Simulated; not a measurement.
# Hybrid functionals on fluorite-type ZrO2, displaced supercell (96 atoms), part 3 of 3

Aim: see how levels and forces of fluorite-type ZrO2, displaced supercell (96 atoms) change from semilocal to hybrid functionals, and at what cost.

Kohn-Sham DFT, PBE, PAW (set soft_2), plane waves.

The cell: 32 Zr and 64 O. Sampling is at Γ alone, for a cell whose shortest periodic width is 10 Å.

So far. Step 8 (Functional B3LYP): Forces differ from the reference by 165 meV/Å r.m.s., 8.4 % of their size; the pressure by +0.58 GPa and the gap by +1.7 eV. It took 7 min and 22 cycles; the reference's time can't be set against it, since the two runs asked for unlike analyses. Step 9 (Other settings): Forces differ from the reference by 48 meV/Å r.m.s., 2.5 % of their size; the pressure by +1.2 GPa and the gap by +0.14 eV.

### Step 11. What the reference run shows

With the settings judged, the reference run is read for its physics.

Length of the force by element:

| element | coordination | atoms | mean length of the force (eV/Å) | spread | least | most |
| --- | --- | --- | --- | --- | --- | --- |
| O | all | 64 | 2.70 | 1.33 | 0.475 | 7.41 |
| Zr | all | 32 | 3.62 | 1.75 | 0.675 | 7.68 |

Löwdin charges by element (they lack the spilled electrons, 0.036 e an atom on average):

| element | coordination | atoms | mean charge (e) | spread | least | most |
| --- | --- | --- | --- | --- | --- | --- |
| O | all | 64 | -0.672 | 0.0329 | -0.731 | -0.590 |
| Zr | all | 32 | 1.45 | 0.0235 | 1.39 | 1.48 |

Density of states as counts of states in windows of 1 eV (from the Fermi level), total and the larger projections:

| from (eV) | to (eV) | total | O p | Zr d |
| --- | --- | --- | --- | --- |
| -14 | -8 | 0.0 | 0.0 | 0.0 |
| -8 | -7 | 6.0 | 4.1 | 1.5 |
| -7 | -6 | 24.1 | 16.7 | 6.3 |
| -6 | -5 | 72.0 | 51.3 | 17.7 |
| -5 | -4 | 57.7 | 43.8 | 10.7 |
| -4 | -3 | 74.0 | 61.5 | 8.1 |
| -3 | -2 | 68.2 | 58.2 | 7.1 |
| -2 | -1 | 45.3 | 40.9 | 3.2 |
| -1 | 0 | 35.4 | 32.8 | 1.8 |
| 0 | 1 | 1.4 | 1.3 | 0.1 |
| 1 | 2 | 2.8 | 0.4 | 2.3 |
| 2 | 3 | 29.8 | 2.9 | 26.2 |
| 3 | 4 | 61.8 | 6.2 | 53.7 |
| 4 | 5 | 45.7 | 5.9 | 36.2 |

The curve was stored every 0.10 eV, coarse against its broadening of 0.08 eV, so these counts are rough.

With fixed occupations the program's Fermi level is the highest filled level; weight inside the gap is the broadening of levels at its edges.

Between -26 and -14 eV lie 135 more states.

The stored curve holds about 519 of the 768 electrons; the rest, give or take the few that broadening carries across the Fermi level, lie in deeper levels below its range.

The levels nearest the highest filled one (over half full), pooled over k-points and spins:

| level less the highest filled one (eV) | occupation |
| --- | --- |
| -0.462 | 2 |
| -0.428 | 2 |
| -0.340 | 2 |
| -0.250 | 2 |
| -0.245 | 2 |
| 0 | 2 |
| 1.95 | 0 |
| 1.97 | 0 |
| 2.01 | 0 |
| 2.14 | 0 |
| 2.28 | 0 |
| 2.42 | 0 |

Electrostatic potential energy in the ac plane at fractional y = 0.109, with atoms of O within 0.2 Å of it. With pseudopotentials it is smooth inside the atoms' cores, unlike the true potential.

Ten even steps from '0' (-32 eV) to '9' (16 eV), each cell a mean:
```
7787899999999888999999999987
8851169997337999856999975688
9930059995004999301699820279
9974479997226999401699831389
9999988889889999866888887899
8999987789999989999877789998
8899987789999999999877789998
9876888888426999856888886689
9610389996003899401699950049
8510389998325999411699951048
7755788899989889877999986678
7788888899999889999999999987
7889988899999999988999999888
9975689998679999622799963379
9930169994017999400599940059
9940168984117999734899963379
9986677788779999999998999999
9999876789999999999987899999
9999987889999999998887899999
9986589998547999732688988999
9950059996103999500399832489
8851159997215999732699710279
7887799999888888999999942587
6789999899999878999999999986
```
Columns run along a (10.1 Å; values clipped at the 3rd and 97th percentile), rows up along c (10.1 Å). Atoms in or near the plane, at fractional coordinates: O at (0.13, 0.12), O at (0.39, 0.13), O at (0.38, 0.37), O at (0.12, 0.37), O at (0.11, 0.61), O at (0.39, 0.63), O at (0.39, 0.88), O at (0.13, 0.89), O at (0.64, 0.14), O at (0.86, 0.10), O at (0.88, 0.39), O at (0.63, 0.39), O at (0.63, 0.62), O at (0.89, 0.62) and more.

Valence density in the ac plane at fractional y = 0.109, with atoms of O within 0.2 Å of it. It is the smooth field of the valence electrons, not physical close to the nuclei.

Ten even steps from '0' (0.1 e/Å³) to '9' (6.7 e/Å³), each cell a mean:
```
0001100000000000000000000000
0036620001441000122000023200
0049820003893000387200158510
0013310001552000387200146410
0000000000110000122000011100
0000000000000000000000000000
0000000000000000000000000000
0012100001342000122000002210
0267300002794100387200027730
0278400001452000376200027730
0122100000010000011000002210
0000000000000000000000000000
0000000000000000011000000000
0012200001210000265200024410
0037620003762000398300038830
0037620003761000143100024410
0011100001110000000000000000
0000000000000000000000000000
0000000000000000000000000000
0012210001331000145200001000
0037720002794000389400145300
0027720001563000145200179610
0011100000110000000000035310
0000000000000000000000000000
```
Columns run along a (10.1 Å), rows up along c (10.1 Å). Atoms in or near the plane, at fractional coordinates: O at (0.13, 0.12), O at (0.39, 0.13), O at (0.38, 0.37), O at (0.12, 0.37), O at (0.11, 0.61), O at (0.39, 0.63), O at (0.39, 0.88), O at (0.13, 0.89), O at (0.64, 0.14), O at (0.86, 0.10), O at (0.88, 0.39), O at (0.63, 0.39), O at (0.63, 0.62), O at (0.89, 0.62) and more.

Mean Löwdin charges: O -0.67, Zr +1.45 e (they miss 0.45 % of the electrons, so they add up to more than the cell's charge). The largest share in the top eV of filled states is O p (94 % of the projected weight), and in the lowest eV of empty states Zr d (88 % of the projected weight).

### Step 12. Local order

These statistics describe the geometry on which the runs were made.

Density 6.28 g/cm³, 10.86 Å³ an atom.

Pair distribution functions g(r), in bins of 0.1 Å:

| r (Å) | total | O-O | O-Zr | Zr-Zr |
| --- | --- | --- | --- | --- |
| 1.75 | 0.00 | 0.00 | 0.00 | 0.00 |
| 1.85 | 0.10 | 0.00 | 0.23 | 0.00 |
| 1.95 | 0.66 | 0.00 | 1.49 | 0.00 |
| 2.05 | 1.48 | 0.00 | 3.32 | 0.00 |
| 2.15 | 2.99 | 0.09 | 6.65 | 0.00 |
| 2.25 | 2.98 | 0.71 | 5.99 | 0.00 |
| 2.35 | 1.86 | 1.24 | 2.95 | 0.00 |
| 2.45 | 1.86 | 3.29 | 0.89 | 0.00 |
| 2.55 | 1.55 | 3.43 | 0.06 | 0.00 |
| 2.65 | 0.88 | 1.97 | 0.00 | 0.00 |
| 2.75 | 0.46 | 1.02 | 0.00 | 0.00 |
| 2.85 | 0.13 | 0.30 | 0.00 | 0.00 |
| 2.95 | 0.04 | 0.09 | 0.00 | 0.00 |
| 3.05 | 0.00 | 0.00 | 0.00 | 0.00 |
| 3.15 | 0.00 | 0.00 | 0.00 | 0.00 |
| 3.25 | 0.15 | 0.23 | 0.00 | 0.46 |
| 3.35 | 0.51 | 0.86 | 0.00 | 1.15 |
| 3.45 | 1.46 | 2.10 | 0.00 | 4.77 |
| 3.55 | 2.33 | 3.57 | 0.00 | 6.68 |
| 3.65 | 2.24 | 3.28 | 0.00 | 7.05 |
| 3.75 | 1.00 | 1.44 | 0.00 | 3.24 |
| 3.85 | 0.39 | 0.52 | 0.14 | 0.88 |
| 3.95 | 0.42 | 0.10 | 0.85 | 0.00 |
| 4.05 | 1.35 | 0.05 | 2.98 | 0.00 |
| 4.15 | 2.35 | 0.35 | 4.93 | 0.00 |
| 4.25 | 2.67 | 1.18 | 4.83 | 0.00 |
| 4.35 | 1.76 | 1.22 | 2.73 | 0.00 |
| 4.45 | 1.08 | 1.47 | 0.95 | 0.00 |
| 4.55 | 0.45 | 0.82 | 0.20 | 0.00 |
| 4.65 | 0.10 | 0.21 | 0.02 | 0.00 |
| 4.75 | 0.07 | 0.14 | 0.00 | 0.07 |
| 4.85 | 0.17 | 0.27 | 0.00 | 0.48 |
| 4.95 | 0.43 | 0.68 | 0.00 | 1.19 |
| 5.05 | 0.54 | 0.79 | 0.00 | 1.66 |
| 5.15 | 0.56 | 0.73 | 0.08 | 1.84 |
| 5.25 | 0.45 | 0.40 | 0.44 | 0.71 |
| 5.35 | 0.68 | 0.28 | 1.22 | 0.11 |
| 5.45 | 1.51 | 0.94 | 2.46 | 0.00 |
| 5.55 | 2.28 | 1.76 | 3.38 | 0.00 |
| 5.65 | 2.15 | 3.07 | 1.77 | 0.00 |
| 5.75 | 1.24 | 2.11 | 0.68 | 0.00 |
| 5.85 | 0.69 | 1.33 | 0.18 | 0.14 |
| 5.95 | 0.38 | 0.72 | 0.01 | 0.46 |
| 6.05 | 0.87 | 1.40 | 0.00 | 2.25 |

Bonds by pair of elements; cutoffs follow the first minimum of g(r), held within bounds set by covalent radii, and pairs that aren't listed don't count as bonded:

| pair A-B | cutoff (Å) | bonds | mean length (Å) | spread (Å) | shortest (Å) | B about A | A about B |
| --- | --- | --- | --- | --- | --- | --- | --- |
| O-Zr | 2.83 | 256 | 2.20 | 0.123 | 1.88 | 4 | 8 |

How many atoms have how many bonded neighbours:

| element | mean | 4 | 8 |
| --- | --- | --- | --- |
| O | 4 | 64 | 0 |
| Zr | 8 | 0 | 32 |

For some of the pairs, g(r) has its first main peak near 2.52 Å (O-O), 2.19 Å (O-Zr) and 3.61 Å (Zr-Zr). Counting bonds as in the table, all O atoms have 4 and all Zr atoms have 8 bonded neighbours.

The surroundings of Zr13, which bears the longest force, nearest first, numbered as they follow in the input and with coordinates relative to it.

| atom | x | y | z | distance (Å) | bonds | Löwdin charge (e) | Fx | Fy | Fz (eV/Å) |
| --- | --- | --- | --- | --- | --- | --- | --- | --- | --- |
| Zr13 | 0.00 | 0.00 | 0.00 | 0.00 | 8 | 1.41 | -4.06 | -4.57 | -4.64 |
| O14 | 1.04 | 1.22 | 1.04 | 1.91 | 4 | -0.61 | 4.21 | 0.87 | 3.10 |
| O66 | -1.19 | 1.20 | 1.06 | 2.00 | 4 | -0.62 | -2.19 | 1.12 | 2.66 |
| O56 | -1.25 | 1.22 | -1.26 | 2.15 | 4 | -0.71 | 0.44 | 0.74 | -2.36 |
| O45 | 1.28 | -1.36 | 1.08 | 2.16 | 4 | -0.65 | -1.02 | 2.54 | 2.62 |
| O95 | -1.27 | -1.41 | 1.05 | 2.16 | 4 | -0.70 | 0.70 | 1.11 | 2.36 |
| O29 | 1.11 | -1.26 | -1.39 | 2.18 | 4 | -0.63 | 1.54 | 0.85 | 2.02 |
| O75 | -1.38 | -1.30 | -1.25 | 2.27 | 4 | -0.73 | 0.18 | -0.97 | -2.45 |
| O12 | 1.24 | 1.24 | -1.46 | 2.28 | 4 | -0.61 | -1.07 | 1.06 | 2.22 |
| Zr22 | 2.27 | 2.37 | -0.06 | 3.28 | 8 | 1.46 | 5.10 | 1.76 | -3.82 |
| Zr16 | -0.06 | 2.44 | 2.35 | 3.39 | 8 | 1.45 | -2.02 | 1.11 | 3.97 |
| Zr7 | 2.33 | 0.03 | -2.50 | 3.41 | 8 | 1.43 | 4.64 | -1.76 | -2.81 |
| Zr46 | 2.47 | -2.38 | -0.05 | 3.43 | 8 | 1.45 | 1.96 | -2.81 | -3.41 |

The column of bonds counts only the pairs O-Zr within 2.83 Å; other neighbours, such as metal atoms beside each other in a compound, aren't counted, and periodic images can show an atom twice.

### Step 13. What came out

| Item | Value |
| --- | --- |
| free energy per atom | -1774.3804 eV/atom |
| density | 6.28 g/cm³ |
| pressure | 14.59 GPa |
| r.m.s. force component | 1.954 eV/Å |
| gap (highest filled to lowest empty level) | 1.955 eV |
| wall time of the 8 DFT runs | 24 min |

What this shows: In order of size, the gap is 1.87 eV (LDA), 1.90 eV (PBEsol), 1.95 eV (PBE), 2.29 eV (r2SCAN), 3.32 eV (HSE06), 3.67 eV (B3LYP) and 4.08 eV (PBE0). Among the changes of functional, dispersion, potentials or spin set against this reference that can be judged, functional B3LYP moves the forces most, by 165 meV/Å r.m.s. (8.4 %). Left aside here: hamiltonian.hubbard.double_counting = "fll" and hamiltonian.hubbard.sites = [{"species": "Zr", "l": "d", "u_eff": 1.0}] (48 meV/Å). The gap changes by +1.36 eV with HSE06.

The highest filled and lowest empty levels differ by 1.95 eV at Γ alone; the mesh holds the band edges only if they fold onto it, so the gap at this level can be narrower or closed, while semilocal functionals tend to narrow gaps against experiment. Counting bonds as in the table, all O atoms have 4 and all Zr atoms have 8 bonded neighbours.

What to keep in mind: The geometry was built by rule, was displaced at random and isn't relaxed at this level: its force components are 2.0 eV/Å r.m.s. The pressure of 15 GPa belongs to a cell and atoms that aren't relaxed at this level.

Wall times in the study that this comes from, which may hold more runs than are used here (SCF and DOS, ZrO2, 96 atoms, k-mesh 1×1×1), all on 4 threads of Arm Neoverse V1, shared host:

| level | cutoff | wall time |
| --- | --- | --- |
| PBE | 420 eV | 34 s |
| HSE06 | 420 eV | 7.1 min |
| r2SCAN | 500 eV | 54 s |
| LDA | 420 eV | 27 s |
| PBE0 | 420 eV | 7 min |
| PBEsol | 420 eV | 26 s |
| B3LYP | 420 eV | 7 min |
| PBE+U | 420 eV | 33 s |

[Logs are printed without paths, hosts, clocks, repeated set-up lines and the standing remarks that a program may print on its own settings, such as how far it seeks lower states.]

[Hosts, paths, dates, database ids (printed as entryN), source tags and the programs' standing remarks are cut or masked in the printed files.]
